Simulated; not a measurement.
**What other settings do to the phonons of LaAs (model cell, started as wurtzite)**

Wanted: the effect of changed and faulty phonon settings on LaAs (model cell, started as wurtzite).

Method: DFT PBEsol, scalar-relativistic, plane waves, PAW.

The structure was built from a prototype and need not be the compound's stable phase.

## Step 1: Starting point

The structure is hexagonal, space group P6_3/mmc (No. 194). The conventional cell has a = 5.146 Å, b = 5.146 Å, c = 6.072 Å, α = 90.00°, β = 90.00°, γ = 120.00°. Nearest to La lie 5 As at 2.97 to 3.04 Å. Nearest to As lie 5 La at 2.97 to 3.04 Å. Farther neighbours are not listed.

## Step 2: Modes at Γ

The cell comes from relaxations at this level that are not shown. The zone centre comes first: it holds the modes that light can see, as far as symmetry allows. No field response is asked, and the gap on the mesh is small against the smearing.

input.yaml reads:

```yaml
crystal:
  lattice:
    - [5.1458446695, 0.0, 0.0]
    - [-2.5729223347, 4.4564322077, 0.0]
    - [0.0, 0.0, 6.0717946501]
  atoms:
    - { symbol: La, position: [0.3333333333, 0.6666666667, -0.0625] }
    - { symbol: La, position: [0.6666666667, 0.3333333333, 0.4375] }
    - { symbol: As, position: [0.3333333333, 0.6666666667, 0.4375] }
    - { symbol: As, position: [0.6666666667, 0.3333333333, 0.9375] }
kpoints:
  mp_grid: { grid: [9, 9, 8] }
hamiltonian:
  xc: pbesol
scf:
  occupations: { method: gaussian, width: 0.1 }
output:
  eigenvalues: true
phonons:
  method: dfpt
```

On the command line:

```
$ dft run input.yaml --threads 4 --pin off --max-ram 7168MiB --backend cpu --events-out ev --progress --plain --runs-dir out
```

Numbers of over 12 decimals in the logs are rounded to 6 here.

Output:

```text
zone centre: on kpoints.mp_grid the ground state, and the responses unless they are solved on pairs of k-points, stand on 125 of the mesh's 648 k-points, reduced under 4 symmetry operations, with k and −k counted as one. Each operation leaves every solved displacement unchanged or reverses it
Engine: dft, aarch64-unknown-linux-gnu
Pseudopotentials: kind: paw
Pseudopotential: La, paw, valence charge 11, recommended cutoff 420 eV (normal), La.paw
Pseudopotential: As, paw, valence charge 15, recommended cutoff 420 eV (normal), As.paw
Functional definition: PBEsol
  exchange = pbesol_x
  correlation = pbesol_c
Crystal: 4 atoms, lattice volume = 139.239 Å³
Basis set: ecut = 420 eV, 2703 PW (Γ), exchange–correlation on 72×72×96 points (8 copies of the dense FFT grid, shifted against one another)
Bands: 32, of which v1, the nominal top of the filled ones, is band 26 counted from 1 (25 counted from 0)
Symmetry: 24 space group operations
k-points: 125 of 648 (irreducible under 4 space group operations, time reversal used)
Non-local potential: La, projectors of the file, l = 0: 3, l = 1: 2, l = 2: 2, l = 3: 3
Non-local potential: As, projectors of the file, l = 0: 2, l = 1: 2, l = 2: 3, l = 3: 1
PAW form: soft (Blöchl's): semilocal exchange-correlation on the pseudo side does not see the compensation charge
PAW frozen core: La, regenerated for the run's functional, and the local potential with it (the file was generated under x = pbe(κ = 0.804, μ = 0.219515), c = pbe(β = 0.066725))
PAW frozen core: As, regenerated for the run's functional, and the local potential with it (the file was generated under x = pbe(κ = 0.804, μ = 0.219515), c = pbe(β = 0.066725))
PAW one-centre angular grid: La, 590 points (default); XC on 64 Gauss nodes
PAW one-centre angular grid: As, 590 points (default); XC on 64 Gauss nodes
Initial density: superposition of atomic densities (neutral atoms: chi_scale 0, normalization atom), corrected by the library's trained network
Initial wavefunctions: pseudopotential atomic-orbital guess
Functional: x = pbesol(κ = 0.804, μ = 0.123457), c = pbesol(β = 0.046)
SCF iter   1: F=—  HF=-21953.637548 eV  |F-HF|=—  |Δ(HF+E_count)|=         —  Δρ=2.22e-3  dr2=1.11e-2  ethr=1.77e-3  ⟨swp⟩=6.6  Hψ=15718  notcnv=0
preconditioner: auto → Resta (q_TF=auto, 2.315 Å⁻¹)  ε∞=3.4  [insulator: Δε(μ)=0.153 eV  Ē_g=10.727 eV  σ=0.100 eV  W_gap=0.56  n_scr=22 (ndim 8)  ℏωp=16.7 eV  f_vac=0.104  D(μ)=0.08/eV (n_scr^D=0)  ε∞_Penn≈3.4]
SCF iter   2: F=—  HF=-21953.633821 eV  |F-HF|=—  |Δ(HF+E_count)|=   3.73e-3  Δρ=1.13e-3  dr2=1.93e-3  ethr=2.14e-5  ⟨swp⟩=3.0  Hψ=8457  notcnv=0  defer=4
preconditioner: auto → Kerker (q_TF=auto, 2.315 Å⁻¹)  [metal: Δε(μ)=0.151 eV  Ē_g=10.737 eV  σ=0.100 eV  W_gap=0.50  n_scr=22 (ndim 8)  ℏωp=16.7 eV  f_vac=0.102  D(μ)=0.07/eV (n_scr^D=0)]
SCF iter   3: F=—  HF=-21953.634641 eV  |F-HF|=—  |Δ(HF+E_count)|=   8.21e-4  Δρ=5.20e-4  dr2=5.33e-4  ethr=3.71e-6  ⟨swp⟩=2.7  Hψ=6663  notcnv=0  defer=4
SCF iter   4: F=—  HF=-21953.634988 eV  |F-HF|=—  |Δ(HF+E_count)|=   3.47e-4  Δρ=1.64e-4  dr2=7.65e-5  ethr=1.03e-6  ⟨swp⟩=2.0  Hψ=4825  notcnv=0  defer=4
SCF iter   5: F=—  HF=-21953.635055 eV  |F-HF|=—  |Δ(HF+E_count)|=   6.75e-5  Δρ=6.33e-5  dr2=1.49e-5  ethr=1.47e-7  ⟨swp⟩=2.0  Hψ=4581  notcnv=0  defer=4
SCF iter   6: F=—  HF=-21953.635063 eV  |F-HF|=—  |Δ(HF+E_count)|=   7.56e-6  Δρ=2.65e-5  dr2=2.49e-6  ethr=2.87e-8  ⟨swp⟩=2.0  Hψ=4538  notcnv=0  defer=4
SCF iter   7: F=—  HF=-21953.635064 eV  |F-HF|=—  |Δ(HF+E_count)|=   7.81e-7  Δρ=8.48e-6  dr2=1.33e-7  ethr=4.79e-9  ⟨swp⟩=2.0  Hψ=4657  notcnv=0  defer=4
SCF iter   8: F=—  HF=-21953.635064 eV  |F-HF|=—  |Δ(HF+E_count)|=   1.79e-8  Δρ=2.06e-6  dr2=8.87e-9  ethr=2.55e-10  ⟨swp⟩=2.2  Hψ=6078  notcnv=0  defer=4
SCF iter   9: F=—  HF=-21953.635064 eV  |F-HF|=—  |Δ(HF+E_count)|=   6.77e-9  Δρ=7.09e-7  dr2=1.05e-9  ethr=1.71e-11  ⟨swp⟩=2.0  Hψ=4780  notcnv=0  defer=8
SCF iter  10: F=—  HF=-21953.635064 eV  |F-HF|=—  |Δ(HF+E_count)|=   1.73e-9  Δρ=1.82e-7  dr2=4.59e-11  ethr=2.03e-12  ⟨swp⟩=2.4  Hψ=5874  notcnv=0  defer=8
SCF iter  11: F=-21953.635064 eV  HF=-21953.635064 eV  |F-HF|=1.46e-11  |Δ(HF+E_count)|=  1.16e-10  Δρ=5.40e-8  dr2=4.49e-12  ethr=1.00e-12  ⟨swp⟩=14.7  Hψ=22637  notcnv=0
SCF 1 converged in 11 iterations: F = -21953.635064 eV  dr2 = 4.49e-12
  greatest PAW one-centre occupation: 0.999 electrons in one spin orbital (limit 2), on the As atom at site 3 (counted from 0), in its partial waves of l = 2
DFPT response loops at Γ: preconditioner auto → Kerker (q_TF=auto, 2.315 Å⁻¹) (partly filled bands, converged f_vac=0.098); β = 1.00, the filter's whole step (`scf.mixing.beta` (0.50) is not read by the response loops under this deck's `scf.mixing.preconditioner`; to damp them name `kerker` or `kerker_dos`, under which they read `scf.mixing.beta`, and type it under 1.00, their step now; both keys bind the ground state too); Broyden in place of MSR1
SCF converged after 11 iterations
Free energy (F): -21953.635064 eV
Harris-Foulkes:  -21953.635064 eV  (|F-HF|=1.46e-11)
Internal energy: -21953.634737 eV  (E = F + TS)
E sigma→0 (E₀):  -21953.634900 eV
Entropy (-TS):   -0.000327 eV (-0.082 meV/atom)
Fermi energy:    7.794630 eV
--- Per-component energies (eV) ---
  E_band       = -654.000893
  E_kinetic    = 591.276247
  E_local      = -5329.104791  (includes V_loc(G=0)·N_el)
  E_nonlocal   = -1142.217373
  E_hartree    = 2673.880997
  E_xc         = -434.230904
  E_vxc        = -453.089760  (∫ρ·V_xc dr)
  E_paw        = -14243.973222  (= ΣΔE_a)
  E_vpaw       = 331.372800  (= ΣTr[D̂ρ^β])
  E_aug_tail   = 0.000012  (compensation charges beyond the density's cutoff)
  E_ewald      = -4071.537579
  E_core_change = 2.271876  (= ΣΔE_core)
  E_smearing   = -0.000327  (= −TS)
  E_closure    = -0.000000  (closes the sum)
  Σ components = -21953.635064   (vs F -21953.635064, Δ=0.00e0)
--- Band table (eV; the first three rows and the last of 125) ---
  k-point 0: bands = [... 22 lower, 6.1681, 6.1681, 6.8695, 7.7927, 8.8623, 8.8623, 9.1102, 9.9464, ... 2 higher]
  k-point 1: bands = [... 22 lower, 6.1323, 6.1323, 6.6454, 7.3578, 8.9895, 8.9895, 9.1582, 9.9592, ... 2 higher]
  k-point 2: bands = [... 22 lower, 6.0454, 6.0454, 6.1619, 6.5665, 9.2816, 9.3046, 9.3046, 9.9665, ... 2 higher]
  k-point 124: bands = [... 22 lower, 6.2209, 6.2209, 6.5602, 6.5602, 9.4997, 9.4997, 9.8167, 9.8167, ... 2 higher]
--- Phonons (Γ-DFPT): 4 representative perturbations + reference, on 125 of 648 k-points (Σ response iterations 12) ---
  k mesh reduced under 4 symmetry operations, with k and −k counted as one. Each operation leaves every solved displacement unchanged or reverses it
  ASR residual: 2.609e-5 → 0.000e0 eV/Å²; symmetrization residual: 2.053e-6 eV/Å²
  ASR residual per site (eV/Å²): 2.61e-5 2.61e-5 9.17e-6 9.17e-6
  Γ frequencies (cm⁻¹): 0.00 0.00 0.00 74.94 74.94 102.58 115.27 148.66 156.73 156.73 159.64 159.64
  non-analytic LO–TO correction: not included (Born effective charges unavailable; polar crystals: no LO–TO splitting at Γ)
```

The job ended after 84 s (4 threads of Arm Neoverse V1, shared host; peak memory 2.3 GiB; 5.3 min of CPU time).

Reading the cycles: dr2 is the Hartree energy of the density residual (eV), the measure of convergence; HF is the Harris–Foulkes estimate of the energy, which meets the free energy F at convergence.

This step gave:

- volume per atom: 34.81 Å³
- gap on the k-mesh: 0.04833 eV
- sum-rule residual before enforcement: 2.61e-5 eV/Å²
- point group: 6/mmm
- highest optical mode at the zone centre (no LO-TO term): 159.6 cm⁻¹
- lowest optical zone-centre mode: 74.94 cm⁻¹

Without the LO-TO term. Patterns of degenerate modes are one choice out of their space. The modes at Γ (shares of kinetic energy by element, %):

```
mode  frequency (cm⁻¹)  symmetry  La %  As %
   1               0.0  acoustic    65    35
   2               0.0  acoustic    65    35
   3               0.0  acoustic    65    35
   4              74.9       E2g    59    41
   5              74.9       E2g    59    41
   6             102.6       B1g    50    50
   7             115.3       A2u    35    65
   8             148.7       B1g    50    50
   9             156.7       E2g    41    59
  10             156.7       E2g    41    59
  11             159.6       E1u    35    65
  12             159.6       E1u    35    65
```

Displacements in mode 5 (74.9 cm⁻¹), the largest set to 1:
```
La1  0.10  0.89  0.00
La2 -0.10 -0.89  0.00
As3 -0.11 -1.00  0.00
As4  0.11  1.00  0.00
```

Displacements in mode 6 (102.6 cm⁻¹), the largest set to 1:
```
La1  0.00  0.00 -0.73
La2  0.00  0.00  0.73
As3  0.00  0.00 -1.00
As4  0.00  0.00  1.00
```

Before it was imposed, the acoustic sum rule was missed by 2.6e-5 eV/Å². Small misses are needed for a sound result but don't prove that mesh and cutoff are converged. The lowest optical mode is real, 74.9 cm⁻¹.

(Part 1 of 3 ends here.)

[Logs are printed without paths, hosts, clocks, repeated set-up lines and the standing remarks that a program may print on its own settings, such as how far it seeks lower states.]

[Hosts, paths, dates, database ids (printed as entryN), source tags and the programs' standing remarks are cut or masked in the printed files.]
